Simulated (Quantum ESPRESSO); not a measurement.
# Band extrema and thermoelectric coefficients of Cu3TeF (invented, antiperovskite type), part 2 of 7

Aim: where do the bands of Cu3TeF (invented, antiperovskite type) have their extrema, how heavy are electrons and holes, and what Seebeck coefficient follows?

Quantum ESPRESSO 7.5; DFT PBEsol, scalar-relativistic, plane waves, GBRV ultrasoft pseudopotentials.

So far. Step 2 (A first look on a coarse mesh): The cell starts stretched (-6.9 GPa), and the mesh shows no gap.

## (3) Relaxing the structure

Band edges move by tens of meV for each per cent of volume, so cell and ions are relaxed before anything is read from the bands.

The input, relax.in:

```
 &control
    calculation='vc-relax',
    prefix='x',
    outdir='./tmp',
    pseudo_dir='./pseudo',
    tprnfor=.true.,
    tstress=.true.,
    forc_conv_thr=2.0d-05,
    etot_conv_thr=1.0d-07,
    nstep=40,
 /
 &system
    ibrav=0,
    nat=5,
    ntyp=3,
    ecutwfc=45.0,
    ecutrho=270.0,
    occupations='smearing',
    smearing='mv',
    degauss=0.02,
 /
 &electrons
    conv_thr=1.0d-11,
    mixing_beta=0.7,
    electron_maxstep=100,
 /
 &ions
 /
 &cell
    press_conv_thr=0.1,
 /
ATOMIC_SPECIES
 F      18.9984  F.upf
 Te    127.6000  Te.upf
 Cu     63.5460  Cu.upf
CELL_PARAMETERS angstrom
     5.960000000    0.000000000    0.000000000
     0.000000000    5.960000000    0.000000000
     0.000000000    0.000000000    5.960000000
ATOMIC_POSITIONS crystal
 F      0.000000000   0.000000000   0.000000000
 Te     0.500000000   0.500000000   0.500000000
 Cu     0.500000000   0.500000000   0.000000000
 Cu     0.500000000   0.000000000   0.500000000
 Cu     0.000000000   0.500000000   0.500000000
K_POINTS automatic
 6 6 6 0 0 0
```

On the command line:

```sh
$ OMP_NUM_THREADS=1 mpirun -n 4 pw.x -nk 4 -in relax.in > relax.out
```

Log:

```text
[banner, memory and clock lines left out]
Program PWSCF v.7.5

     Message from routine setup:
     using ibrav=0 with symmetry is DISCOURAGED, use correct ibrav instead

     G-vector sticks info

     bravais-lattice index     =            0
     lattice parameter (alat)  =      11.2628  a.u.
     unit-cell volume          =    1428.6814 (a.u.)^3
     number of atoms/cell      =            5
     number of atomic types    =            3
     number of electrons       =        70.00
     number of Kohn-Sham states=           42
     kinetic-energy cutoff     =      45.0000  Ry
     charge density cutoff     =     270.0000  Ry
     scf convergence threshold =      1.0E-11
     mixing beta               =       0.7000
     number of iterations used =            8  plain     mixing
     energy convergence thresh.=      1.0E-07
     force convergence thresh. =      2.0E-05
     press convergence thresh. =      1.0E-01
     Exchange-correlation= SLA  PW   PSX  PSC
                           (   1   4  10   8   0   0   0)
     nstep                     =           40

     celldm(1)=  11.262768  celldm(2)=   0.000000  celldm(3)=   0.000000
     celldm(4)=   0.000000  celldm(5)=   0.000000  celldm(6)=   0.000000

     crystal axes: (cart. coord. in units of alat)
               a(1) = (   1.000000   0.000000   0.000000 )
               a(2) = (   0.000000   1.000000   0.000000 )
               a(3) = (   0.000000   0.000000   1.000000 )

     reciprocal axes: (cart. coord. in units 2 pi/alat)
               b(1) = (  1.000000  0.000000  0.000000 )
               b(2) = (  0.000000  1.000000  0.000000 )
               b(3) = (  0.000000  0.000000  1.000000 )

     PseudoPot. # 1 for F  read from file:
     ./pseudo/F.upf
     Pseudo is Ultrasoft, Zval =  7.0
     Using radial grid of  799 points,  4 beta functions with:
                l(1) =   0
                l(2) =   0
                l(3) =   1
                l(4) =   1
     Q(r) pseudized with  8 coefficients,  rinner =    0.950   0.950   0.950

     PseudoPot. # 2 for Te read from file:
     ./pseudo/Te.upf
     Pseudo is Ultrasoft + core correction, Zval =  6.0
     Using radial grid of  891 points,  5 beta functions with:
                l(1) =   0
                l(2) =   0
                l(3) =   1
                l(4) =   1
                l(5) =   2
     Q(r) pseudized with  6 coefficients,  rinner =    1.800   1.800   1.800
                                                       1.800   1.800

     PseudoPot. # 3 for Cu read from file:
     ./pseudo/Cu.upf
     Pseudo is Ultrasoft + core correction, Zval = 19.0
     Using radial grid of  867 points,  6 beta functions with:
                l(1) =   0
                l(2) =   0
                l(3) =   1
                l(4) =   1
                l(5) =   2
                l(6) =   2
     Q(r) pseudized with  8 coefficients,  rinner =    1.150   1.150   1.150
                                                       1.150   1.150

     atomic species   valence    mass     pseudopotential
     F                 7.00    18.99840     F ( 1.00)
     Te                6.00   127.60000     Te( 1.00)
     Cu               19.00    63.54600     Cu( 1.00)

     48 Sym. Ops., with inversion, found

   Cartesian axes

     site n.     atom                  positions (alat units)
         1        F      tau(   1) = (   0.0000000   0.0000000   0.0000000  )
         2        Te     tau(   2) = (   0.5000000   0.5000000   0.5000000  )
         3        Cu     tau(   3) = (   0.5000000   0.5000000   0.0000000  )
         4        Cu     tau(   4) = (   0.5000000   0.0000000   0.5000000  )
         5        Cu     tau(   5) = (   0.0000000   0.5000000   0.5000000  )

     number of k points=    20  Marzari-Vanderbilt smearing, width (Ry)=  0.0200
                       cart. coord. in units 2pi/alat
        k(    1) = (   0.0000000   0.0000000   0.0000000), wk =   0.0092593
        k(    2) = (   0.0000000   0.0000000   0.1666667), wk =   0.0555556
        k(    3) = (   0.0000000   0.0000000   0.3333333), wk =   0.0555556
        k(    4) = (   0.0000000   0.0000000  -0.5000000), wk =   0.0277778
        k(    5) = (   0.0000000   0.1666667   0.1666667), wk =   0.1111111
        k(    6) = (   0.0000000   0.1666667   0.3333333), wk =   0.2222222
        k(    7) = (   0.0000000   0.1666667  -0.5000000), wk =   0.1111111
        k(    8) = (   0.0000000   0.3333333   0.3333333), wk =   0.1111111
        k(    9) = (   0.0000000   0.3333333  -0.5000000), wk =   0.1111111
        k(   10) = (   0.0000000  -0.5000000  -0.5000000), wk =   0.0277778
        k(   11) = (   0.1666667   0.1666667   0.1666667), wk =   0.0740741
        k(   12) = (   0.1666667   0.1666667   0.3333333), wk =   0.2222222
        k(   13) = (   0.1666667   0.1666667  -0.5000000), wk =   0.1111111
        k(   14) = (   0.1666667   0.3333333   0.3333333), wk =   0.2222222
        k(   15) = (   0.1666667   0.3333333  -0.5000000), wk =   0.2222222
        k(   16) = (   0.1666667  -0.5000000  -0.5000000), wk =   0.0555556
[...]
Dense  grid:   107111 G-vectors     FFT dimensions: (  60,  60,  60)

     Smooth grid:    58077 G-vectors     FFT dimensions: (  50,  50,  50)

     Initial potential from superposition of free atoms

     starting charge      66.9998, renormalised to      70.0000
     Starting wfcs are   47 randomized atomic wfcs

     per-process dynamical memory:   102.2 Mb

     Self-consistent Calculation

     iteration #  1     ecut=    45.00 Ry     beta= 0.70
     Davidson diagonalization with overlap
     ethr =  1.00E-02,  avg # of iterations =  3.6

     total energy              =   -1275.25327227 Ry
     estimated scf accuracy    <      12.73665869 Ry

     iteration #  2     ecut=    45.00 Ry     beta= 0.70
     Davidson diagonalization with overlap
     ethr =  1.00E-02,  avg # of iterations =  3.3

     total energy              =   -1278.35868297 Ry
     estimated scf accuracy    <      61.73915049 Ry

     iteration #  3     ecut=    45.00 Ry     beta= 0.70
     Davidson diagonalization with overlap
     ethr =  1.00E-02,  avg # of iterations =  2.0

     total energy              =   -1284.68037503 Ry
     estimated scf accuracy    <      13.31999343 Ry

     iteration #  4     ecut=    45.00 Ry     beta= 0.70
     Davidson diagonalization with overlap
     ethr =  1.00E-02,  avg # of iterations =  2.0

     WARNING: integrated charge=    70.00005909, expected=    70.00000000

     total energy              =   -1285.15340149 Ry
     estimated scf accuracy    <       3.31167041 Ry

[...]
cart. coord. in units 2pi/alat
[...]
k(   13) = (   0.2068828   0.2068828  -0.6206483), wk =   0.1111111
        k(   14) = (   0.2068828   0.4137655   0.4137655), wk =   0.2222222
        k(   15) = (   0.2068828   0.4137655  -0.6206483), wk =   0.2222222
        k(   16) = (   0.2068828  -0.6206483  -0.6206483), wk =   0.0555556
        k(   17) = (   0.4137655   0.4137655   0.4137655), wk =   0.0740741
        k(   18) = (   0.4137655   0.4137655  -0.6206483), wk =   0.1111111
        k(   19) = (   0.4137655  -0.6206483  -0.6206483), wk =   0.0555556
        k(   20) = (  -0.6206483  -0.6206483  -0.6206483), wk =   0.0092593

     Dense  grid:    56019 G-vectors     FFT dimensions: (  48,  48,  48)

     Smooth grid:    30551 G-vectors     FFT dimensions: (  40,  40,  40)

     Initial potential from superposition of free atoms

     starting charge      66.9998, renormalised to      70.0000
     Starting wfcs are   47 randomized atomic wfcs

     per-process dynamical memory:    60.9 Mb

     Self-consistent Calculation

[...]
c_bands:  3 eigenvalues not converged
[...]
Minimization algorithm failed to find Fermi energy: reverting to bisection
     Possible cause: smearing is larger than the electronic band-gap.

[...]
WARNING: integrated charge=    70.00001248, expected=    70.00000000

[...]
total energy              =   -1285.19631186 Ry
[...]
iteration # 18     ecut=    45.00 Ry     beta= 0.70
     Davidson diagonalization with overlap
     ethr =  1.76E-10,  avg # of iterations =  2.4

     total energy              =   -1285.19631185 Ry
     estimated scf accuracy    <       0.00000003 Ry

     iteration # 19     ecut=    45.00 Ry     beta= 0.70
     Davidson diagonalization with overlap
     ethr =  4.63E-11,  avg # of iterations =  3.5

     total energy              =   -1285.19631186 Ry
     estimated scf accuracy    <          1.9E-10 Ry

     iteration # 20     ecut=    45.00 Ry     beta= 0.70
     Davidson diagonalization with overlap
     ethr =  2.70E-13,  avg # of iterations =  4.8

     total energy              =   -1285.19631186 Ry
     estimated scf accuracy    <          2.0E-10 Ry

     iteration # 21     ecut=    45.00 Ry     beta= 0.70
     Davidson diagonalization with overlap
     ethr =  2.70E-13,  avg # of iterations =  3.6

     total energy              =   -1285.19631186 Ry
     estimated scf accuracy    <          2.1E-11 Ry

     iteration # 22     ecut=    45.00 Ry     beta= 0.70
     Davidson diagonalization with overlap
     ethr =  1.00E-13,  avg # of iterations =  1.0

     total energy              =   -1285.19631186 Ry
     estimated scf accuracy    <          4.3E-12 Ry

     iteration # 23     ecut=    45.00 Ry     beta= 0.70
     Davidson diagonalization with overlap
     ethr =  1.00E-13,  avg # of iterations =  1.0

     total energy              =   -1285.19631186 Ry
     estimated scf accuracy    <          2.6E-12 Ry

     iteration # 24     ecut=    45.00 Ry     beta= 0.70
     Davidson diagonalization with overlap
     ethr =  1.00E-13,  avg # of iterations =  1.0

     total energy              =   -1285.19631186 Ry
     estimated scf accuracy    <          6.4E-13 Ry

     iteration # 25     ecut=    45.00 Ry     beta= 0.70
     Davidson diagonalization with overlap
     ethr =  1.00E-13,  avg # of iterations =  1.0

     End of self-consistent calculation

[...]
k = 0.0000 0.0000 0.4138 (  3824 PWs)   bands (ev):

[...]
k = 0.0000 0.0000-0.6206 (  3804 PWs)   bands (ev):

[...]
k = 0.0000 0.2069 0.2069 (  3820 PWs)   bands (ev):

[...]
k = 0.0000 0.2069 0.4138 (  3817 PWs)   bands (ev):

[...]
k = 0.0000 0.2069-0.6206 (  3808 PWs)   bands (ev):

[...]
k = 0.0000 0.4138 0.4138 (  3790 PWs)   bands (ev):

[...]
k = 0.0000 0.4138-0.6206 (  3800 PWs)   bands (ev):

[...]
k = 0.0000-0.6206-0.6206 (  3836 PWs)   bands (ev):

[...]
k = 0.2069 0.2069 0.2069 (  3809 PWs)   bands (ev):

[...]
k = 0.2069 0.2069 0.4138 (  3819 PWs)   bands (ev):

[...]
k = 0.2069 0.2069-0.6206 (  3810 PWs)   bands (ev):

  -106.1258-106.1258-106.1257 -63.9133 -63.9120 -63.9113 -63.6168 -63.6167
[...]
12.0206  12.7847

          k = 0.2069 0.4138 0.4138 (  3796 PWs)   bands (ev):

  -106.1258-106.1257-106.1257 -63.9136 -63.9118 -63.9111 -63.6169 -63.6167
[...]
10.3473  13.1739

          k = 0.2069 0.4138-0.6206 (  3810 PWs)   bands (ev):

  -106.1258-106.1258-106.1257 -63.9137 -63.9118 -63.9109 -63.6170 -63.6167
[...]
12.3227  13.1826

          k = 0.2069-0.6206-0.6206 (  3780 PWs)   bands (ev):

  -106.1258-106.1258-106.1257 -63.9138 -63.9118 -63.9107 -63.6171 -63.6167
[...]
12.4444  12.4444

          k = 0.4138 0.4138 0.4138 (  3782 PWs)   bands (ev):

  -106.1258-106.1257-106.1257 -63.9141 -63.9111 -63.9111 -63.6170 -63.6169
[...]
10.6076  14.9258

          k = 0.4138 0.4138-0.6206 (  3818 PWs)   bands (ev):

  -106.1258-106.1258-106.1258 -63.9142 -63.9111 -63.9109 -63.6170 -63.6170
[...]
12.7949  13.2223

          k = 0.4138-0.6206-0.6206 (  3800 PWs)   bands (ev):

  -106.1258-106.1258-106.1258 -63.9144 -63.9110 -63.9107 -63.6171 -63.6170
   -63.6170 -63.6158 -63.6158 -63.6157 -14.0838  -7.0881  -0.7320  -0.7320
    -0.3817   2.9942   2.9942   3.0375   3.0756   3.0756   3.1211   3.2691
     3.4867   3.4867   3.5471   3.5979   3.6266   3.7556   3.7556   3.9518
     4.3690   4.4996   4.4996   7.3144   7.9189   7.9189  10.0206  12.4573
    12.9364  12.9364

          k =-0.6206-0.6206-0.6206 (  3840 PWs)   bands (ev):

  -106.1258-106.1258-106.1258 -63.9146 -63.9107 -63.9107 -63.6171 -63.6171
   -63.6171 -63.6157 -63.6157 -63.6157 -14.0834  -7.0088  -0.7352  -0.7352
    -0.7352   3.0139   3.0139   3.0139   3.1002   3.1002   3.1002   3.2812
     3.6215   3.6215   3.6215   3.6252   3.6252   3.7758   3.7758   3.7758
     4.3850   4.3850   4.3850   7.5226   7.5226   7.5226  12.4748  12.4748
    13.0726  13.0726

     the Fermi energy is     5.8302 ev

!    total energy              =   -1285.19631186 Ry
     estimated scf accuracy    <          6.7E-14 Ry
     smearing contrib. (-TS)   =       0.00000001 Ry
     internal energy E=F+TS    =   -1285.19631187 Ry

     The total energy is F=E-TS. E is the sum of the following terms:
     one-electron contribution =   -1195.06952470 Ry
     hartree contribution      =     618.82191764 Ry
     xc contribution           =    -138.76076672 Ry
     ewald contribution        =    -570.18793809 Ry

     convergence has been achieved in  25 iterations

     Forces acting on atoms (cartesian axes, Ry/au):

     atom    1 type  1   force =     0.00000000    0.00000000    0.00000000
     atom    2 type  2   force =     0.00000000    0.00000000    0.00000000
     atom    3 type  3   force =     0.00000000    0.00000000    0.00000000
     atom    4 type  3   force =     0.00000000    0.00000000    0.00000000
     atom    5 type  3   force =     0.00000000    0.00000000    0.00000000

     Total force =     0.000000     Total SCF correction =     0.000000

     Computing stress (Cartesian axis) and pressure

          total   stress  (Ry/bohr**3)                   (kbar)     P=       -1.88
  -0.00001279   0.00000000   0.00000000           -1.88        0.00        0.00
   0.00000000  -0.00001279   0.00000000            0.00       -1.88        0.00
   0.00000000   0.00000000  -0.00001279            0.00        0.00       -1.88

     XML data file, charge density, pseudopotentials, collected wavefunctions
```

It took 11 min on 4 MPI ranks of Arm Neoverse V1, shared host; peak memory 0.24 GiB.

The steps of the relaxation:

```
step  energy less that of the first step (eV)  largest force (eV/Å)  volume (Å³)
   1                                   0.0000                0.0000       211.71
   2                                  -0.3273                0.0000       204.31
   3                                  -0.8272                0.0000       193.54
   4                                  -1.5836                0.0000       178.10
   5                                  -2.6750                0.0000       156.52
   6                                  -4.0718                0.0000       127.53
   7                                  -3.7853                0.0000        93.76
   8                                  -4.3874                0.0000       112.98
   9                                  -4.3941                0.0000       109.93
  10                                  -4.3950                0.0000       110.72
  11                                  -4.3950                0.0000       110.69
  12                                  -4.3950                0.0000       110.69
  13                                  -4.2875                0.0000       110.69
```

```
     cell as run  before  after   change
           a (Å)   5.960  4.801  -19.4 %
           b (Å)   5.960  4.801  -19.4 %
           c (Å)   5.960  4.801  -19.4 %
volume (Å³/atom)   42.34  22.14  -47.7 %
```

Numbers from this step:

| Item | Value |
| --- | --- |
| free energy | -17485.9866 eV |
| energy per atom | -3497.1973 eV |
| volume per atom | 22.14 Å³ |
| pressure | -0.1880 GPa |
| gap on the ground-state mesh | 1.901 eV |

The cell shrank by 47.7 % in volume.

(Continued in part 3 of 7.)

[Launcher and loader lines and one remark on files are left out of these logs.]

[Logs are printed without paths, hosts, clocks, repeated set-up lines and the standing remarks that a program may print on its own settings, such as how far it seeks lower states.]

[Hosts, paths, dates, database ids (printed as entryN), source tags and the programs' standing remarks are cut or masked in the printed files.]
